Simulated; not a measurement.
**Scatterers in a Ir chain started as a strip of triangles**

Aim: how strongly do single defects scatter electrons in this chain?

Program: an electronic-structure code. Level of theory: DFT PBE, plane waves, PAW; relaxation of a chain's period, in the first sound run; inputs show where later runs differ. Results are calculated unless marked as measured.

**1. The starting structure**

The cell holds 2 atoms: 2 Ir. Cell: a = 9.000 Å, b = 7.500 Å, c = 2.759 Å, α = 90.0°, β = 90.0°, γ = 90.0°. Vacuum lies along a and b. The structure's axis is c.

**2. The relaxed wire**

Band widths follow the bond lengths, so the chain is relaxed first. The atoms and the third cell vector are free; the box across stays fixed as vacuum. Moments are seeded so that a magnetic state can form if it lies lower. A Fermi-Dirac smearing is set since the result may be a metal. The pressure printed is a third of the stress's trace over the whole box, vacuum included; only the stress along the axis is relaxed.

input.yaml

```yaml
crystal:
  lattice:
    - [9.0, 0.0, 0.0]
    - [0.0, 7.5, 0.0]
    - [0.0, 0.0, 2.75937]
  atoms:
    - { symbol: Ir, position: [0.369026667, 0.5, 0.0], spin: 1.0 }
    - { symbol: Ir, position: [0.630973333, 0.5, 0.5], spin: 1.0 }
magnetization:
  spin_polarized: true
kpoints:
  mp_grid: { grid: [1, 1, 29] }
scf:
  occupations: { method: fermi_dirac, width: 0.05 }
hamiltonian:
  xc: pbe
relax:
  cell: { fix: [a, b, alpha, beta, gamma] }
  max_steps: 60
```

Launch:

```
> dft run input.yaml --threads 4 --pin off --max-ram 8192MiB --backend cpu --events-out ev --progress --plain --runs-dir out
```

Numbers of over 12 decimals in the logs are rounded to 6 here.

Log:

```text
Engine: dft, x86_64-unknown-linux-gnu
Pseudopotentials: kind: paw
Pseudopotential: Ir, paw, valence charge 17, recommended cutoff 420 eV (normal), Ir.paw
Functional definition: PBE
  parameter kappa = 0.804
  parameter beta = 0.066725
  exchange = pbe_x(kappa = kappa, mu = beta*pi^2/3)
  correlation = pbe_c(beta = beta)
Crystal: 2 atoms, lattice volume = 186.257 Å³
Basis set: ecut = 420 eV, 3687 PW (Γ), exchange–correlation on 128×108×40 points (8 copies of the dense FFT grid, shifted against one another)
Bands: 22, of which v1, the nominal top of the filled ones, is band 17 counted from 1 (16 counted from 0)
Symmetry: 8 space group operations
Space group: Pmma (ITA 51), of the structure as read, at distance tolerance 5.7e-5 Å
Magnetic group: BNS 51.289 (UNI 387), of the structure as read, at distance tolerance 5.7e-5 Å
k-points: 15 of 29
Non-local potential: Ir, projectors of the file, l = 0: 3, l = 1: 2, l = 2: 2, l = 3: 1
PAW form: soft (Blöchl's): semilocal exchange-correlation on the pseudo side does not see the compensation charge
PAW one-centre angular grid: Ir, 590 points (default); XC on 64 Gauss nodes
Initial density: superposition of atomic densities (neutral atoms: chi_scale 0, normalization atom)
Starting moments: Σ|m| = 2 μB on 2 of 2 sites
Initial wavefunctions: pseudopotential atomic-orbital guess
Functional: x = pbe(κ = 0.804, μ = 0.219515), c = pbe(β = 0.066725)
SCF iter   1: F=—  HF=-23863.303734 eV  |F-HF|=—  |Δ(HF+E_count)|=         —  Δρ=1.26e-2 (↑1.26e-2 ↓1.21e-2)  dr2=1.94e0  dr2_m=5.97e-2  M=2.170 μB ∫|m|=2.173 μB  β_m=0.30  ethr=3.10e-3  ⟨swp⟩=6.0  Hψ=2944  notcnv=0
Mixer restart at iter 1: flushing history
preconditioner: auto → LDOS  [metal: Δε(μ)=0.014 eV  Ē_g=4.392 eV  σ=0.050 eV  W_gap=0.07  n_scr=20 (ndim 8)  ℏωp=11.5 eV  f_vac=0.616  D(μ)=8.11/eV (n_scr^D=72)]
spin=Collinear: LDOS preconditioning applied to the charge; magnetization (m = ρ↑ − ρ↓) channel mixes plain (no charge-response kernel on spin).
SCF iter   2: F=—  HF=-23863.356555 eV  |F-HF|=—  |Δ(HF+E_count)|=   5.28e-2  Δρ=8.31e-3 (↑8.31e-3 ↓7.05e-3)  dr2=4.46e-1  dr2_m=4.25e-2  M=2.311 μB ∫|m|=2.313 μB  β_m=0.43  ethr=3.10e-3  ⟨swp⟩=2.7  Hψ=1258  notcnv=0
SCF iter   3: F=—  HF=-23863.595633 eV  |F-HF|=—  |Δ(HF+E_count)|=   2.39e-1  Δρ=4.00e-3 (↑4.00e-3 ↓3.75e-3)  dr2=3.67e-2  dr2_m=1.76e-2  M=2.522 μB ∫|m|=2.532 μB  β_m=0.66  ethr=1.31e-3  ⟨swp⟩=2.2  Hψ=1041  notcnv=0
SCF iter   4: F=—  HF=-23863.741077 eV  |F-HF|=—  |Δ(HF+E_count)|=         —  Δρ=5.91e-3 (↑5.91e-3 ↓5.61e-3)  dr2=1.04e-2  dr2_m=5.15e-2  M=3.119 μB ∫|m|=3.142 μB  β_m=0.66  ethr=1.08e-4  ⟨swp⟩=2.6  Hψ=1156  notcnv=0
Mixer restart at iter 4: flushing history
SCF iter   5: F=—  HF=-23863.742600 eV  |F-HF|=—  |Δ(HF+E_count)|=   1.52e-3  Δρ=2.98e-3 (↑2.98e-3 ↓2.88e-3)  dr2=1.62e-3  dr2_m=1.38e-2  M=3.208 μB ∫|m|=3.240 μB  β_m=0.83  ethr=3.06e-5  ⟨swp⟩=2.2  Hψ=1212  notcnv=0
SCF iter   6: F=—  HF=-23863.746308 eV  |F-HF|=—  |Δ(HF+E_count)|=   3.71e-3  Δρ=7.43e-4 (↑7.43e-4 ↓6.75e-4)  dr2=7.74e-4  dr2_m=6.83e-4  M=3.348 μB ∫|m|=3.392 μB  β_m=0.77  ethr=4.78e-6  ⟨swp⟩=2.4  Hψ=1506  notcnv=0
SCF iter   7: F=—  HF=-23863.746396 eV  |F-HF|=—  |Δ(HF+E_count)|=   8.79e-5  Δρ=2.04e-4 (↑1.46e-4 ↓2.04e-4)  dr2=5.44e-5  dr2_m=4.29e-5  M=3.365 μB ∫|m|=3.412 μB  β_m=0.86  ethr=2.28e-6  ⟨swp⟩=2.9  Hψ=1244  notcnv=0
SCF iter   8: F=—  HF=-23863.746463 eV  |F-HF|=—  |Δ(HF+E_count)|=   6.72e-5  Δρ=5.51e-5 (↑5.51e-5 ↓4.96e-5)  dr2=2.78e-5  dr2_m=1.76e-6  M=3.377 μB ∫|m|=3.425 μB  β_m=0.78  ethr=1.60e-7  ⟨swp⟩=2.0  Hψ=1190  notcnv=0
SCF iter   9: F=—  HF=-23863.746461 eV  |F-HF|=—  |Δ(HF+E_count)|=   1.89e-6  Δρ=2.19e-5 (↑1.33e-5 ↓2.19e-5)  dr2=8.21e-7  dr2_m=3.54e-7  M=3.379 μB ∫|m|=3.428 μB  β_m=0.83  ethr=8.18e-8  ⟨swp⟩=2.0  Hψ=926  notcnv=0
SCF iter  10: F=—  HF=-23863.746462 eV  |F-HF|=—  |Δ(HF+E_count)|=   3.82e-7  Δρ=9.14e-6 (↑6.27e-6 ↓9.14e-6)  dr2=8.16e-8  dr2_m=7.26e-8  M=3.379 μB ∫|m|=3.428 μB  β_m=0.91  ethr=2.41e-9  ⟨swp⟩=2.5  Hψ=1153  notcnv=0
SCF iter  11: F=—  HF=-23863.746462 eV  |F-HF|=—  |Δ(HF+E_count)|=   1.22e-7  Δρ=4.09e-6 (↑1.05e-6 ↓4.09e-6)  dr2=1.66e-8  dr2_m=8.62e-9  M=3.379 μB ∫|m|=3.427 μB  β_m=0.96  ethr=2.40e-10  ⟨swp⟩=2.5  Hψ=1189  notcnv=0
SCF iter  12: F=-23863.746462 eV  HF=-23863.746462 eV  |F-HF|=4.51e-10  |Δ(HF+E_count)|=   1.19e-8  Δρ=1.10e-6 (↑3.26e-7 ↓1.10e-6)  dr2=1.32e-9  dr2_m=6.75e-10  M=3.379 μB ∫|m|=3.427 μB  ethr=4.89e-11  ⟨swp⟩=1.5  Hψ=2246  notcnv=0
SCF 1 converged in 12 iterations: F = -23863.746462 eV  dr2 = 1.32e-9
  greatest PAW one-centre occupation: 1.001 electrons in one spin orbital (limit 2), on the Ir atom at site 1 (counted from 0), in its partial waves of l = 1
relax step   1: F+E_penalty+E_count = -23863.74646169 eV  Δ(F+E_penalty+E_count) = +0.000e0 eV  max|allowed force component| = 2.865e0 eV/Å  Δτ_max = 0.0000 Å  P = -4.966 GPa  Ω = 186.257 Å³  fix = [a, b, alpha, beta, gamma]  reactions: a -5.784, b -0.161 GPa  (12 SCF iters, dr2 threshold 1.00e-7 eV, accepted)
Crystal: 2 atoms, lattice volume = 180.841 Å³
Basis set: ecut = 420 eV, 3583 PW (Γ), exchange–correlation on 128×108×40 points (8 copies of the dense FFT grid, shifted against one another)
Initial density: handed on by an earlier stage of this run
Starting moments: Σ|m| = 2 μB on 2 of 2 sites; this step starts from the density that it was given
Initial wavefunctions: those handed on with the density
iter 1 solved again at ethr=1.51e-3 eV; its pass at ethr=3.10e-3 eV (dr2=5.13e-1 eV) is discarded
SCF iter   1: F=—  HF=-23864.540439 eV  |F-HF|=—  |Δ(HF+E_count)|=         —  Δρ=1.36e-2 (↑1.36e-2 ↓1.27e-2)  dr2=5.22e-1  dr2_m=2.12e-1  M=2.388 μB ∫|m|=2.457 μB  β_m=0.30  ethr=1.51e-3  ⟨swp⟩=1.0  Hψ=3897  notcnv=0
preconditioner: auto → LDOS  [metal: Δε(μ)=0.017 eV  Ē_g=5.363 eV  σ=0.050 eV  W_gap=0.08  n_scr=20 (ndim 8)  ℏωp=11.7 eV  f_vac=0.657  D(μ)=5.45/eV (n_scr^D=30)]
spin=Collinear: LDOS preconditioning applied to the charge; magnetization (m = ρ↑ − ρ↓) channel mixes plain (no charge-response kernel on spin).
SCF iter   2: F=—  HF=-23864.434757 eV  |F-HF|=—  |Δ(HF+E_count)|=   1.06e-1  Δρ=8.28e-3 (↑8.28e-3 ↓7.49e-3)  dr2=7.23e-2  dr2_m=8.51e-2  M=2.482 μB ∫|m|=2.542 μB  β_m=0.43  ethr=1.51e-3  ⟨swp⟩=2.3  Hψ=1085  notcnv=0
SCF iter   3: F=—  HF=-23864.426215 eV  |F-HF|=—  |Δ(HF+E_count)|=   8.54e-3  Δρ=3.05e-3 (↑3.05e-3 ↓2.68e-3)  dr2=3.81e-3  dr2_m=1.19e-2  M=2.523 μB ∫|m|=2.573 μB  β_m=0.59  ethr=2.13e-4  ⟨swp⟩=2.6  Hψ=1173  notcnv=0
[...]
relax step   5: F+E_penalty+E_count = -23864.70233884 eV  Δ(F+E_penalty+E_count) = +1.962e-3 eV  max|allowed force component| = 2.325e-1 eV/Å  Δτ_max = 0.0207 Å  P = +0.644 GPa  Ω = 162.813 Å³  energy of the carried Pulay correction = +1.646e-3 eV  fix = [a, b, alpha, beta, gamma]  (8 SCF iters, dr2 threshold 2.00e-7 eV, rejected (line search))
[...]
relax step   6: F+E_penalty+E_count = -23864.71018406 eV  Δ(F+E_penalty+E_count) = -5.884e-3 eV  max|allowed force component| = 4.108e-2 eV/Å  Δτ_max = 0.0204 Å  P = -0.164 GPa  Ω = 164.824 Å³  energy of the carried Pulay correction = +1.497e-3 eV  fix = [a, b, alpha, beta, gamma]  reactions: a -0.094, b -0.161 GPa  (12 SCF iters, accepted)
[...]
relax step   7: F+E_penalty+E_count = -23864.71041222 eV  Δ(F+E_penalty+E_count) = -2.282e-4 eV  max|allowed force component| = 1.091e-2 eV/Å  Δτ_max = 0.0007 Å  P = -0.039 GPa  Ω = 164.547 Å³  energy of the carried Pulay correction = +1.517e-3 eV  fix = [a, b, alpha, beta, gamma]  reactions: a +0.020, b -0.161 GPa  (7 SCF iters, dr2 threshold 1.41e-7 eV, accepted)
[...]
relax step   8: F+E_penalty+E_count = -23864.71041786 eV  Δ(F+E_penalty+E_count) = -5.641e-6 eV  max|allowed force component| = 2.961e-4 eV/Å  Δτ_max = 0.0005 Å  P = -0.054 GPa  Ω = 164.546 Å³  energy of the carried Pulay correction = +1.517e-3 eV  fix = [a, b, alpha, beta, gamma]  reactions: a -0.003, b -0.161 GPa  (5 SCF iters, dr2 threshold 7.44e-9 eV, accepted)
Basis set: ecut = 420 eV, 3191 PW (Γ), exchange–correlation on 128×108×36 points (8 copies of the dense FFT grid, shifted against one another)
Initial wavefunctions: pseudopotential atomic-orbital guess (no wavefunctions were taken with the density)
iter 1 solved again at ethr=8.67e-7 eV; its pass at ethr=3.10e-3 eV (dr2=2.95e-4 eV) is discarded
SCF iter   1: F=—  HF=-23864.707261 eV  |F-HF|=—  |Δ(HF+E_count)|=         —  Δρ=1.38e-4 (↑1.38e-4 ↓1.31e-4)  dr2=2.31e-5  dr2_m=8.02e-8  M=1.290 μB ∫|m|=1.300 μB  β_m=0.65  ethr=8.67e-7  ⟨swp⟩=3.1  Hψ=4766  notcnv=0
preconditioner: auto → LDOS  [metal: Δε(μ)=0.053 eV  Ē_g=5.498 eV  σ=0.050 eV  W_gap=0.26  n_scr=10 (ndim 8)  ℏωp=12.3 eV  f_vac=0.637  D(μ)=5.18/eV (n_scr^D=30)]
spin=Collinear: LDOS preconditioning applied to the charge; magnetization (m = ρ↑ − ρ↓) channel mixes plain (no charge-response kernel on spin).
SCF iter   2: F=—  HF=-23864.707270 eV  |F-HF|=—  |Δ(HF+E_count)|=   9.77e-6  Δρ=4.51e-5 (↑4.51e-5 ↓4.26e-5)  dr2=1.94e-6  dr2_m=2.38e-7  M=1.291 μB ∫|m|=1.301 μB  β_m=0.56  ethr=6.79e-8  ⟨swp⟩=2.6  Hψ=1196  notcnv=0
SCF iter   3: F=—  HF=-23864.707273 eV  |F-HF|=—  |Δ(HF+E_count)|=   2.45e-6  Δρ=1.54e-5 (↑1.54e-5 ↓1.45e-5)  dr2=3.25e-7  dr2_m=1.19e-7  M=1.292 μB ∫|m|=1.301 μB  β_m=0.69  ethr=5.71e-9  ⟨swp⟩=2.2  Hψ=1005  notcnv=0
SCF iter   4: F=—  HF=-23864.707273 eV  |F-HF|=—  |Δ(HF+E_count)|=   3.52e-7  Δρ=6.57e-6 (↑6.39e-6 ↓6.57e-6)  dr2=6.98e-8  dr2_m=4.94e-8  M=1.292 μB ∫|m|=1.301 μB  β_m=0.78  ethr=9.55e-10  ⟨swp⟩=2.0  Hψ=931  notcnv=0
SCF iter   5: F=—  HF=-23864.707273 eV  |F-HF|=—  |Δ(HF+E_count)|=   3.77e-8  Δρ=4.02e-6 (↑2.71e-6 ↓4.02e-6)  dr2=1.94e-8  dr2_m=1.30e-8  M=1.292 μB ∫|m|=1.302 μB  β_m=0.78  ethr=2.05e-10  ⟨swp⟩=2.3  Hψ=1115  notcnv=0
SCF iter   6: F=—  HF=-23864.707273 eV  |F-HF|=—  |Δ(HF+E_count)|=   4.65e-9  Δρ=1.59e-6 (↑1.22e-6 ↓1.59e-6)  dr2=2.34e-9  dr2_m=2.34e-9  M=1.293 μB ∫|m|=1.302 μB  β_m=0.89  ethr=5.71e-11  ⟨swp⟩=2.4  Hψ=1116  notcnv=0
SCF iter   7: F=—  HF=-23864.707273 eV  |F-HF|=—  |Δ(HF+E_count)|=   2.13e-9  Δρ=3.48e-7 (↑3.43e-7 ↓3.48e-7)  dr2=2.81e-10  dr2_m=9.87e-11  M=1.293 μB ∫|m|=1.302 μB  β_m=0.84  ethr=6.90e-12  ⟨swp⟩=2.5  Hψ=1255  notcnv=0
SCF iter   8: F=—  HF=-23864.707273 eV  |F-HF|=—  |Δ(HF+E_count)|=   2.68e-9  Δρ=1.36e-7 (↑8.32e-8 ↓1.36e-7)  dr2=2.05e-11  dr2_m=1.11e-11  M=1.293 μB ∫|m|=1.302 μB  β_m=0.92  ethr=1.00e-12  ⟨swp⟩=2.4  Hψ=1156  notcnv=0
SCF iter   9: F=—  HF=-23864.707273 eV  |F-HF|=—  |Δ(HF+E_count)|=  5.82e-11  Δρ=4.11e-8 (↑4.11e-8 ↓3.63e-8)  dr2=9.18e-13  dr2_m=2.02e-12  M=1.293 μB ∫|m|=1.302 μB  β_m=0.96  ethr=1.00e-12  ⟨swp⟩=1.1  Hψ=662  notcnv=0
SCF iter  10: F=-23864.707273 eV  HF=-23864.707273 eV  |F-HF|=7.28e-12  |Δ(HF+E_count)|=    0.00e0  Δρ=2.81e-8 (↑1.46e-8 ↓2.81e-8)  dr2=1.19e-12  dr2_m=4.21e-13  M=1.293 μB ∫|m|=1.302 μB  ethr=1.00e-12  ⟨swp⟩=4.4  Hψ=2776  notcnv=0
SCF 9 converged in 10 iterations: F = -23864.707273 eV  dr2 = 1.19e-12
relax step   9: F+E_penalty+E_count = -23864.70727331 eV  Δ(F+E_penalty+E_count) = +3.145e-3 eV  max|allowed force component| = 7.542e-4 eV/Å  Δτ_max = 0.0000 Å  P = -0.049 GPa  Ω = 164.546 Å³  fix = [a, b, alpha, beta, gamma]  reactions: a +0.004, b -0.160 GPa  stress off target by 9.95e-3 GPa on what of the cell is left free  SCF on the basis re-selected at this cell (its energy is not comparable with the rows above)  (10 SCF iters)
basis re-selected at this cell: Δ(F+E_penalty+E_count) = +3.145e-3 eV, ΔP = +0.006 GPa vs the last step (what re-selecting the basis moved, of the pressure what is left beyond the Pulay correction that the steps carried, after the strain that the cell walked since its last selection, with what the two solves' SCF thresholds leave and, on support functions, any second-order correction that the steps lacked; it is no measure of the basis error at this ecutwfc). The dense FFT grid was sized anew with the basis: this SCF ran on 64×54×18 points, the steps before it on 64×54×20, so part of this shift can come from that change (see relax.cell in the input reference). [rest of the remark cut]
SCF converged after 10 iterations
Magnetization: 1.2927 μB (17.6463 up, 16.3537 down)
Absolute magnetization: 1.3021 μB (∫|ρ↑−ρ↓|, with the PAW one-centre terms)
Spin contamination: 0.0069 ħ² per cell (⟨S²⟩ above its minimum at these occupations)
Per-site moments (μB) at R_I (Å): [(0.498580, 1.005561), (0.498580, 1.005561)]
Free energy (F): -23864.707273 eV
Harris-Foulkes:  -23864.707273 eV  (|F-HF|=7.28e-12)
Internal energy: -23864.664542 eV  (E = F + TS)
E sigma→0 (E₀):  -23864.685908 eV
Entropy (-TS):   -0.042731 eV (-21.366 meV/atom)
Fermi energy:    -0.176532 eV
--- Per-component energies (eV) ---
  E_band       = -1000.554937
  E_kinetic    = 1239.708271
  E_local      = -10467.169115  (includes V_loc(G=0)·N_el)
  E_nonlocal   = 151.454709
  E_hartree    = 4566.097365
  E_xc         = -529.062298
  E_vxc        = -590.523984  (∫ρ·V_xc dr)
  E_paw        = -18448.426449  (= ΣΔE_a)
  E_vpaw       = -466.219717  (= ΣTr[D̂ρ^β])
  E_aug_tail   = 0.000126  (compensation charges beyond the density's cutoff)
  E_ewald      = -377.267150
  E_smearing   = -0.042731  (= −TS)
  E_closure    = 0.000000  (closes the sum)
  Σ components = -23864.707273   (vs F -23864.707273, Δ=0.00e0)
--- Forces (eV/Å), atoms counted from 1 ---
  atom   1  Ir    -0.00075416     0.00000000     0.00000000
  atom   2  Ir     0.00075416     0.00000000     0.00000000
  max |Σ_I F_I| component: 0.00e0 eV/Å
--- Stress (GPa, compression-positive) ---
        0.004260       0.000000       0.000000
        0.000000      -0.159995       0.000000
        0.000000       0.000000       0.009953
  P = ⅓ Tr σ = -0.0486 GPa (-0.486 kbar)
--- Relaxed structure (8 steps of the walk, 7 accepted, 1 SCFs on fresh bases) ---
  F+E_penalty+E_count = -23864.70727331 eV   max|allowed force component| = 7.542e-4 eV/Å   (the final SCF, on the basis selected at the relaxed cell)
  cell:  # Å, volume = 164.5464 Å³
    - [9.0, 0.0, 0.0]
    - [0.0, 7.5, 0.0]
    - [0.0, 0.0, 2.437724]
  atoms:
    - { symbol: Ir, position: [0.375548, 0.5, 0.0] }
    - { symbol: Ir, position: [0.624452, 0.5, 0.5] }
```

Elapsed: 14 s, on 4 threads of Intel Xeon 6975P-C (Granite Rapids), shared host; peak memory 0.53 GiB.

The steps of the relaxation:

```csv
step,energy less that of the first step (eV),largest force component (eV/Å),pressure (GPa),volume (Å³)
1,0.0000,2.8649,-4.97,186.26
2,-0.6869,1.6273,0.19,180.84
3,-0.9197,0.4644,-1.13,171.66
4,-0.9578,0.2452,0.05,166.00
5,-0.9559,0.2325,0.64,162.81
6,-0.9637,0.0411,-0.16,164.82
7,-0.9640,0.0109,-0.04,164.55
8,-0.9640,0.0003,-0.05,164.55
9*,-0.9608,0.0008,-0.05,164.55
```

Relaxation steps marked * repeat the geometry before them on a plane-wave basis chosen anew for their cell, so energy and pressure can jump there. Relaxation step 5 was tried and not accepted.

The run keeps the 8 symmetry operations that it works with, so distortions that break them were not tested.

```csv
cell as run,before,after,change
c (Å),2.759,2.438,-11.7 %
```

The atoms that moved most (Å, along periodic axes as changes of fractional coordinates times the final cell, across vacuum about the mean position):

```csv
atom,dx,dy,dz,length
Ir1,0.059,0.000,0.000,0.059
Ir2,-0.059,0.000,0.000,0.059
```

The relaxed structure:

```xyz
2
Lattice="9.0000 0.0000 0.0000 0.0000 7.5000 0.0000 0.0000 0.0000 2.4377" Properties=species:S:1:pos:R:3
Ir    3.3799    3.7500    0.0000
Ir    5.6201    3.7500    1.2189
```

This step gave:

```yaml
energy_at_zero_smearing: -23864.6859 eV
total_moment: 1.293 μB
absolute_moment: 1.302 μB
cell_length_along_the_wire: 2.438 Å
```

Site moment by atom:

```csv
atom,site moment (μB)
Ir1,0.499
Ir2,0.499
```

The cell's length comes to 2.438 Å with an absolute moment of 1.30 μB a cell.

(Part 1 of 5 ends here.)

[Logs are printed without paths, hosts, clocks, repeated set-up lines and the standing remarks that a program may print on its own settings, such as how far it seeks lower states.]

[Hosts, paths, dates, database ids (printed as entryN), source tags and the programs' standing remarks are cut or masked in the printed files.]
